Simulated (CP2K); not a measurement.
# Inner-shell spectrum of indole, part 2 of 2

Where do the core excitations of indole lie (C K edge), and which settings decide that?

CP2K 2026.2; core excitations of indole by linear-response TDDFT with core-valence separation.

So far. Step 2 (Relaxing the start structure): The optimisation converged. Bond lengths (Å): C1–C2 1.413, C1–C9 1.391, C2–C3 1.393, C3–C4 1.400, C4–N5 1.382, C4–C8 1.427, N5–C6 1.386, C6–C7 1.376, C7–C8 1.436, C8–C9 1.408, C–H 1.084 to 1.091, N–H 1.012.

## Step 4: GW2X correction, C K edge

Level of this step: core excitations by linear-response TDDFT with core-valence separation, all-electron GAPW, PBEh(45%), GW2X correction of the core level (CP2K).

Changed: GW2X switched on. The orbitals of the earlier run with this functional and basis are copied in, so most of the SCF is skipped.

File run.inp:

```
&GLOBAL
  PROJECT mol
  RUN_TYPE ENERGY
  PRINT_LEVEL LOW
  PREFERRED_DIAG_LIBRARY SCALAPACK
&END GLOBAL
&FORCE_EVAL
  &DFT
    BASIS_SET_FILE_NAME EMSL_BASIS_SETS
    POTENTIAL_FILE_NAME POTENTIAL
    AUTO_BASIS RI_XAS MEDIUM
    CHARGE 0
    &MGRID
      CUTOFF 300
      REL_CUTOFF 50
      NGRIDS 5
    &END MGRID
    &QS
      METHOD GAPW
    &END QS
    &POISSON
      PERIODIC NONE
      PSOLVER WAVELET
    &END POISSON
    &SCF
      SCF_GUESS RESTART
      EPS_SCF 1.0E-07
      MAX_SCF 60
    &END SCF
    &XC
      &XC_FUNCTIONAL
        &HYB_GGA_XC_PBEH
          _BETA 0.45
        &END HYB_GGA_XC_PBEH
      &END XC_FUNCTIONAL
      &HF
        FRACTION 0.45
        &MEMORY
          MAX_MEMORY 6000
        &END MEMORY
      &END HF
    &END XC
    &XAS_TDP
      &DONOR_STATES
        DEFINE_EXCITED BY_INDEX
        ATOM_LIST 1 2 3 4 6 7
        STATE_TYPES 1s 1s 1s 1s 1s 1s
        N_SEARCH 9
        LOCALIZE
      &END DONOR_STATES
      TAMM_DANCOFF T
      N_EXCITED 30
      GRID C 150 200
      &KERNEL
        RI_REGION 3
        &XC_FUNCTIONAL
          &HYB_GGA_XC_PBEH
            _BETA 0.45
          &END HYB_GGA_XC_PBEH
        &END XC_FUNCTIONAL
        &EXACT_EXCHANGE
          FRACTION 0.45
        &END EXACT_EXCHANGE
      &END KERNEL
      &GW2X
      &END GW2X
    &END XAS_TDP
    &LOCALIZE
    &END LOCALIZE
  &END DFT
  &SUBSYS
    &CELL
      ABC 15 15 15
      PERIODIC NONE
    &END CELL
    &TOPOLOGY
      &CENTER_COORDINATES
      &END CENTER_COORDINATES
    &END TOPOLOGY
    &COORD
      C    -2.149052   -0.523338   -0.016128
      C    -2.019461    0.867352    0.195365
      C    -0.767242    1.474758    0.252557
      C     0.354269    0.653708    0.088881
      N     1.701158    0.963677    0.094105
      C     2.442773   -0.190317   -0.103061
      C     1.589064   -1.260830   -0.243385
      C     0.250829   -0.753763   -0.124380
      C    -1.030602   -1.335491   -0.176257
      H    -3.145572   -0.962876   -0.055699
      H    -2.914789    1.476724    0.317098
      H    -0.667385    2.548304    0.416346
      H     2.087848    1.888541    0.232478
      H     3.526248   -0.148126   -0.127542
      H     1.885070   -2.290576   -0.410838
      H    -1.143157   -2.407748   -0.339538
    &END COORD
    &KIND C
      BASIS_SET aug-cc-pVDZ
      POTENTIAL ALL
    &END KIND
    &KIND N
      BASIS_SET aug-cc-pVDZ
      POTENTIAL ALL
    &END KIND
    &KIND H
      BASIS_SET aug-cc-pVDZ
      POTENTIAL ALL
    &END KIND
  &END SUBSYS
&END FORCE_EVAL
```

Run with:

```
OMP_NUM_THREADS=2 cp2k.psmp -i run.inp -o run.out
```

Numbers of over 12 decimals in the logs are rounded to 6 here.

The log of the run:

```text
 [... SCF ...]
 Total energy:                                              -363.470596
 [...]
  # Start of calculations for donor state of type 1s for atom   4 of kind C
    The following localized MO(s) have been associated with the donor state(s)
    based on the overlap with the components of a minimal STO basis:
                                             Spin   MO index     overlap(sum)
                                                1          3          0.97324
    The next best overlap for spin 1 is 0.00000 for MO with index    1
    Mulliken population analysis retricted to the associated MO(s) yields:
                                                  Spin  MO index     charge
                                                     1         3      0.971
    - GW2X correction for donor MO with spin  1 and MO index    3:
                             iteration                convergence (eV)
                                     1                       11.343393
                                     2                        2.250510
                                     3                        0.033320
                                     4                        0.000006
      Final GW2X shift for this donor MO (eV):   5.473335
    Calculations done:
    First singlet XAS excitation energy (eV):                288.406051
    Ionization potentials for XPS (GW2X):                    292.325220
  # Start of calculations for donor state of type 1s for atom   7 of kind C
    The following localized MO(s) have been associated with the donor state(s)
    based on the overlap with the components of a minimal STO basis:
                                             Spin   MO index     overlap(sum)
                                                1          9          0.97493
    The next best overlap for spin 1 is 0.00000 for MO with index    1
    Mulliken population analysis retricted to the associated MO(s) yields:
                                                  Spin  MO index     charge
                                                     1         9      0.973
    - GW2X correction for donor MO with spin  1 and MO index    9:
                             iteration                convergence (eV)
[...]
Final GW2X shift for this donor MO (eV):   5.718651
    Calculations done:
    First singlet XAS excitation energy (eV):                287.585561
    Ionization potentials for XPS (GW2X):                    291.378339
  # Computing the RI 3-center Exchange integrals for batch    2(/   3) of 2 atoms of kind: C
  # Start of calculations for donor state of type 1s for atom   3 of kind C
    The following localized MO(s) have been associated with the donor state(s)
    based on the overlap with the components of a minimal STO basis:
                                             Spin   MO index     overlap(sum)
[...]
The following localized MO(s) have been associated with the donor state(s)
    based on the overlap with the components of a minimal STO basis:
                                             Spin   MO index     overlap(sum)
[...]
The next best overlap for spin 1 is 0.00000 for MO with index    1
    Mulliken population analysis retricted to the associated MO(s) yields:
                                                  Spin  MO index     charge
[...]
- GW2X correction for donor MO with spin  1 and MO index    2:
                             iteration                convergence (eV)
[...]
Final GW2X shift for this donor MO (eV):   5.590434
    Calculations done:
    First singlet XAS excitation energy (eV):                287.972764
    Ionization potentials for XPS (GW2X):                    292.532860
  # Computing the RI 3-center Exchange integrals for batch    3(/   3) of 2 atoms of kind: C
  # Start of calculations for donor state of type 1s for atom   1 of kind C
    The following localized MO(s) have been associated with the donor state(s)
    based on the overlap with the components of a minimal STO basis:
                                             Spin   MO index     overlap(sum)
[...]
The next best overlap for spin 1 is 0.00000 for MO with index    1
    Mulliken population analysis retricted to the associated MO(s) yields:
                                                  Spin  MO index     charge
[...]
- GW2X correction for donor MO with spin  1 and MO index    8:
                             iteration                convergence (eV)
[...]
Final GW2X shift for this donor MO (eV):   5.642346
    Calculations done:
    First singlet XAS excitation energy (eV):                287.325227
    Ionization potentials for XPS (GW2X):                    291.364784
  # Start of calculations for donor state of type 1s for atom   2 of kind C
    The following localized MO(s) have been associated with the donor state(s)
    based on the overlap with the components of a minimal STO basis:
                                             Spin   MO index     overlap(sum)
                                                1          7          0.97626
    The next best overlap for spin 1 is 0.00000 for MO with index    1
    Mulliken population analysis retricted to the associated MO(s) yields:
                                                  Spin  MO index     charge
                                                     1         7      0.974
    - GW2X correction for donor MO with spin  1 and MO index    7:
                             iteration                convergence (eV)
[...]
3                        0.041552
                                     4                        0.000011
      Final GW2X shift for this donor MO (eV):   5.616038
    Calculations done:
    First singlet XAS excitation energy (eV):                287.133279
    Ionization potentials for XPS (GW2X):                    291.489081
  !===========================================================================!
  !     End of TDDFPT driven X-rays absorption spectroscopy calculations      !
  !===========================================================================!
 ENERGY| Total FORCE_EVAL ( QS ) energy [hartree]           -361.490303
```

Elapsed: 1.7 min, on 2 threads of Arm Neoverse V1, shared host; peak memory 4.7 GiB.

The closing ENERGY line (-361.490 Ha) differs from the SCF total energy (-363.471 Ha); it is printed after the GW2X step and isn't used here.

Against PBEh(45%) in aug-cc-pVDZ, the leading lines move by +5.64 eV (C1, to 287.32), +5.61 eV (C2, to 287.13), +5.70 eV (C3, to 287.21), +5.48 eV (C4, to 288.41), +5.59 eV (C6, to 287.97) and +5.72 eV (C7, to 287.59).

| atom | GW2X shift (eV) | core ionisation energy (eV) | leading line (eV) | term value (eV) |
| --- | --- | --- | --- | --- |
| C1 | 5.64 | 291.36 | 287.32 | 4.04 |
| C2 | 5.62 | 291.49 | 287.13 | 4.36 |
| C3 | 5.70 | 291.70 | 287.21 | 4.49 |
| C4 | 5.47 | 292.33 | 288.41 | 3.92 |
| C6 | 5.59 | 292.53 | 287.97 | 4.56 |
| C7 | 5.72 | 291.38 | 287.59 | 3.79 |

## Step 5: Another basis, C K edge

Changed: basis from aug-cc-pVDZ to 6-31G*.

File run.inp:

```
&GLOBAL
  PROJECT mol
  RUN_TYPE ENERGY
  PRINT_LEVEL LOW
  PREFERRED_DIAG_LIBRARY SCALAPACK
&END GLOBAL
&FORCE_EVAL
  &DFT
    BASIS_SET_FILE_NAME EMSL_BASIS_SETS
    POTENTIAL_FILE_NAME POTENTIAL
    AUTO_BASIS RI_XAS MEDIUM
    CHARGE 0
    &MGRID
      CUTOFF 300
      REL_CUTOFF 50
      NGRIDS 5
    &END MGRID
    &QS
      METHOD GAPW
    &END QS
    &POISSON
      PERIODIC NONE
      PSOLVER WAVELET
    &END POISSON
    &SCF
      SCF_GUESS ATOMIC
      EPS_SCF 1.0E-07
      MAX_SCF 60
    &END SCF
    &XC
      &XC_FUNCTIONAL
        &HYB_GGA_XC_PBEH
          _BETA 0.45
        &END HYB_GGA_XC_PBEH
      &END XC_FUNCTIONAL
      &HF
        FRACTION 0.45
        &MEMORY
          MAX_MEMORY 6000
        &END MEMORY
      &END HF
    &END XC
    &XAS_TDP
      &DONOR_STATES
        DEFINE_EXCITED BY_INDEX
        ATOM_LIST 1 2 3 4 6 7
        STATE_TYPES 1s 1s 1s 1s 1s 1s
        N_SEARCH 9
        LOCALIZE
      &END DONOR_STATES
      TAMM_DANCOFF T
      N_EXCITED 30
      GRID C 150 200
      &KERNEL
        RI_REGION 3
        &XC_FUNCTIONAL
          &HYB_GGA_XC_PBEH
            _BETA 0.45
          &END HYB_GGA_XC_PBEH
        &END XC_FUNCTIONAL
        &EXACT_EXCHANGE
          FRACTION 0.45
        &END EXACT_EXCHANGE
      &END KERNEL
    &END XAS_TDP
    &LOCALIZE
    &END LOCALIZE
  &END DFT
  &SUBSYS
    &CELL
      ABC 15 15 15
      PERIODIC NONE
    &END CELL
    &TOPOLOGY
      &CENTER_COORDINATES
      &END CENTER_COORDINATES
    &END TOPOLOGY
    &COORD
      C    -2.149052   -0.523338   -0.016128
      C    -2.019461    0.867352    0.195365
      C    -0.767242    1.474758    0.252557
      C     0.354269    0.653708    0.088881
      N     1.701158    0.963677    0.094105
      C     2.442773   -0.190317   -0.103061
      C     1.589064   -1.260830   -0.243385
      C     0.250829   -0.753763   -0.124380
      C    -1.030602   -1.335491   -0.176257
      H    -3.145572   -0.962876   -0.055699
      H    -2.914789    1.476724    0.317098
      H    -0.667385    2.548304    0.416346
      H     2.087848    1.888541    0.232478
      H     3.526248   -0.148126   -0.127542
      H     1.885070   -2.290576   -0.410838
      H    -1.143157   -2.407748   -0.339538
    &END COORD
    &KIND C
      BASIS_SET 6-31G*
      POTENTIAL ALL
    &END KIND
    &KIND N
      BASIS_SET 6-31G*
      POTENTIAL ALL
    &END KIND
    &KIND H
      BASIS_SET 6-31G*
      POTENTIAL ALL
    &END KIND
  &END SUBSYS
&END FORCE_EVAL
```

The log of the run:

```text
 [... SCF ...]
 Total energy:                                              -363.418349
 [...]
  # Start of calculations for donor state of type 1s for atom   4 of kind C
    The following localized MO(s) have been associated with the donor state(s)
    based on the overlap with the components of a minimal STO basis:
                                             Spin   MO index     overlap(sum)
                                                1          3          0.99838
[...]
Mulliken population analysis retricted to the associated MO(s) yields:
                                                  Spin  MO index     charge
                                                     1         6      0.998
    Calculations done:
    First singlet XAS excitation energy (eV):                281.572320
  !===========================================================================!
  !     End of TDDFPT driven X-rays absorption spectroscopy calculations      !
  !===========================================================================!
 ENERGY| Total FORCE_EVAL ( QS ) energy [hartree]           -363.418349
```

Elapsed: 82 s, on 2 threads; peak memory 1.9 GiB.

Against PBEh(45%) in aug-cc-pVDZ, the leading lines move by +0.07 eV (C1, to 281.75), +0.05 eV (C2, to 281.57), +0.13 eV (C3, to 281.64), +0.16 eV (C4, to 283.09), +0.03 eV (C6, to 282.41) and +0.07 eV (C7, to 281.94). The next line of C1 over the strength cut lies 1.49 eV higher, against 1.44.

| atom | energy (eV) | states | strength, one atom |
| --- | --- | --- | --- |
| C1 (bonded to 2 C and H) | 281.75 | 1 | 0.0489 |
|  | 283.24 | 1 | 0.0028 |
|  | 285.41 | 1 | 0.0257 |
|  | 287.86 | 1 | 0.0042 |
| C2 (bonded to 2 C and H) | 281.57 | 1 | 0.0492 |
|  | 283.77 | 1 | 0.0027 |
|  | 285.47 | 1 | 0.0256 |
|  | 286.70 | 1 | 0.0016 |
| C3 (bonded to 2 C and H) | 281.64 | 1 | 0.0466 |
|  | 285.48 | 1 | 0.0286 |
|  | 286.40 | 1 | 0.0036 |
|  | 288.05 | 1 | 0.0035 |
| C4 (bonded to 2 C and N) | 283.09 | 1 | 0.0563 |
|  | 286.94 | 1 | 0.0177 |
|  | 287.56 | 1 | 0.0096 |
|  | 288.79 | 1 | 0.0135 |
| C6 (bonded to C, N and H) | 282.41 | 1 | 0.0532 |
|  | 286.14 | 1 | 0.0303 |
|  | 286.63 | 1 | 0.0023 |
|  | 287.34 | 1 | 0.0153 |
| C7 (bonded to 2 C and H) | 281.94 | 1 | 0.0395 |
|  | 284.22 | 1 | 0.0104 |
|  | 285.53 | 1 | 0.0247 |
|  | 286.89 | 1 | 0.0064 |

## Step 6: A changed run, C K edge

In this try the input is made faulty on purpose, to show what that does.

File run.inp:

```
&GLOBAL
  PROJECT mol
  RUN_TYPE ENERGY
  PRINT_LEVEL LOW
  PREFERRED_DIAG_LIBRARY SCALAPACK
&END GLOBAL
&FORCE_EVAL
  &DFT
    BASIS_SET_FILE_NAME EMSL_BASIS_SETS
    POTENTIAL_FILE_NAME POTENTIAL
    AUTO_BASIS RI_XAS MEDIUM
    CHARGE 0
    &MGRID
      CUTOFF 300
      REL_CUTOFF 50
      NGRIDS 5
    &END MGRID
    &QS
      METHOD GAPW
    &END QS
    &POISSON
      PERIODIC NONE
      PSOLVER WAVELET
    &END POISSON
    &SCF
      SCF_GUESS ATOMIC
      EPS_SCF 1.0E-07
      MAX_SCF 60
    &END SCF
    &XC
      &XC_FUNCTIONAL
        &HYB_GGA_XC_PBEH
          _BETA 0.45
        &END HYB_GGA_XC_PBEH
      &END XC_FUNCTIONAL
      &HF
        FRACTION 0.45
        &MEMORY
          MAX_MEMORY 6000
        &END MEMORY
      &END HF
    &END XC
    &XAS_TDP
      &DONOR_STATES
        DEFINE_EXCITED BY_INDEX
        ATOM_LIST 1 2 3 4 6 7
        STATE_TYPES 1s 1s 1s 1s 1s 1s
        N_SEARCH 9
        LOCALIZE
      &END DONOR_STATES
      TAMM_DANCOFF T
      N_EXCITED 30
      GRID C 150 200
      &KERNEL
        RI_REGION 3
        &XC_FUNCTIONAL
          &HYB_GGA_XC_PBEH
            _BETA 0.45
          &END HYB_GGA_XC_PBEH
        &END XC_FUNCTIONAL
        &EXACT_EXCHANGE
          FRACTION 0.45
        &END EXACT_EXCHANGE
      &END KERNEL
    &END XAS_TDP
    &LOCALIZE
    &END LOCALIZE
  &END DFT
  &SUBSYS
    &CELL
      ABC 15 15 15
      PERIODIC NONE
    &END CELL
    &TOPOLOGY
      &CENTER_COORDINATES
      &END CENTER_COORDINATES
    &END TOPOLOGY
    &COORD
      C    -2.149052   -0.523338   -0.016128
      C    -2.019461    0.867352    0.195365
      C    -0.767242    1.474758    0.252557
      C     0.354269    0.653708    0.088881
      N     1.701158    0.963677    0.094105
      C     2.442773   -0.190317   -0.103061
      C     1.589064   -1.260830   -0.243385
      C     0.250829   -0.753763   -0.124380
      C    -1.030602   -1.335491   -0.176257
      H    -3.145572   -0.962876   -0.055699
      H    -2.914789    1.476724    0.317098
      H    -0.667385    2.548304    0.416346
      H     2.087848    1.888541    0.232478
      H     3.526248   -0.148126   -0.127542
      H     1.885070   -2.290576   -0.410838
      H    -1.143157   -2.407748   -0.339538
    &END COORD
    &KIND C
      BASIS_SET 3-21G*
      POTENTIAL ALL
    &END KIND
    &KIND N
      BASIS_SET 3-21G*
      POTENTIAL ALL
    &END KIND
    &KIND H
      BASIS_SET 3-21G*
      POTENTIAL ALL
    &END KIND
  &END SUBSYS
&END FORCE_EVAL
```

The log of the run:

```text
 [... SCF ...]
 Total energy:                                              -361.427664
 [...]
  # Start of calculations for donor state of type 1s for atom   4 of kind C
    The following localized MO(s) have been associated with the donor state(s)
    based on the overlap with the components of a minimal STO basis:
                                             Spin   MO index     overlap(sum)
                                                1          3          0.99048
[...]
Mulliken population analysis retricted to the associated MO(s) yields:
                                                  Spin  MO index     charge
                                                     1         7      0.990
    Calculations done:
    First singlet XAS excitation energy (eV):                280.212918
  !===========================================================================!
  !     End of TDDFPT driven X-rays absorption spectroscopy calculations      !
  !===========================================================================!
 ENERGY| Total FORCE_EVAL ( QS ) energy [hartree]           -361.427664
```

Elapsed: 66 s, on 2 threads; peak memory 1.8 GiB.

The input has a fault: the basis is far too small. Against PBEh(45%) in aug-cc-pVDZ, the leading lines move by -1.28 eV (C1, to 280.40), -1.31 eV (C2, to 280.21), -1.20 eV (C3, to 280.31), -1.04 eV (C4, to 281.89), -1.25 eV (C6, to 281.13) and -1.22 eV (C7, to 280.65); the strength of C1's goes from 0.0496 to 0.0475. The next line of C1 over the strength cut lies 1.58 eV higher, against 1.44.

| atom | energy (eV) | states | strength, one atom |
| --- | --- | --- | --- |
| C1 (bonded to 2 C and H) | 280.40 | 1 | 0.0475 |
|  | 281.98 | 1 | 0.0025 |
|  | 284.47 | 1 | 0.0255 |
|  | 286.94 | 1 | 0.0058 |
| C2 (bonded to 2 C and H) | 280.21 | 1 | 0.0478 |
|  | 282.54 | 1 | 0.0026 |
|  | 284.53 | 1 | 0.0254 |
|  | 285.49 | 1 | 0.0016 |
| C3 (bonded to 2 C and H) | 280.31 | 1 | 0.0452 |
|  | 284.56 | 1 | 0.0285 |
|  | 285.19 | 1 | 0.0039 |
|  | 287.19 | 1 | 0.0045 |
| C4 (bonded to 2 C and N) | 281.89 | 1 | 0.0541 |
|  | 286.13 | 1 | 0.0248 |
|  | 286.79 | 1 | 0.0054 |
|  | 287.90 | 1 | 0.0141 |
| C6 (bonded to C, N and H) | 281.13 | 1 | 0.0509 |
|  | 285.24 | 1 | 0.0322 |
|  | 285.44 | 1 | 0.0024 |
|  | 286.45 | 1 | 0.0191 |
| C7 (bonded to 2 C and H) | 280.65 | 1 | 0.0384 |
|  | 282.97 | 1 | 0.0099 |
|  | 284.63 | 1 | 0.0250 |
|  | 286.08 | 1 | 0.0119 |

## Step 7: The C K edge level by level

| level | exact exchange (%) | C1 (eV) | C2 (eV) | C3 (eV) | C4 (eV) | C6 (eV) | C7 (eV) |
| --- | --- | --- | --- | --- | --- | --- | --- |
| PBEh(45%) | 45 | 281.68 | 281.52 | 281.51 | 282.93 | 282.38 | 281.87 |
| PBEh(45%) + GW2X | 45 | 287.32 | 287.13 | 287.21 | 288.41 | 287.97 | 287.59 |

Leading lines.

## Step 8: Summary of results

| Item | Value |
| --- | --- |
| C 1s ionisation energy, PBEh(45%) + GW2X | C1 291.36, C2 291.49, C3 291.70, C4 292.33, C6 292.53 and C7 291.38 eV |
| C K edge, leading lines, PBEh(45%) + GW2X | C1 287.32 eV, C2 287.13 eV, C3 287.21 eV, C4 288.41 eV, C6 287.97 eV and C7 287.59 eV |

At PBEh(45%) + GW2X the leading lines run from C2 (bonded to 2 C and H) to C4 (bonded to 2 C and N) over 1.28 eV. Not shown: PBE at the C K edge, which gave a spurious low root or one that runs against the share of exact exchange. Lines are vertical, at one geometry, with no vibrational structure. GW2X ionisation energies and lines can be off by 1 to 2 eV either way, and a good line position may hide errors that cancel. These values hold no scalar relativity, about 0.1 eV for C 1s. Rydberg lines, and the discretised continuum above threshold, depend on the basis and the box.

[Banner, clock and machine lines of the logs are left out without a mark of their own.]

[Logs are printed without paths, hosts, clocks, repeated set-up lines and the standing remarks that a program may print on its own settings, such as how far it seeks lower states.]

[Hosts, paths, dates, database ids (printed as entryN), source tags and the programs' standing remarks are cut or masked in the printed files.]
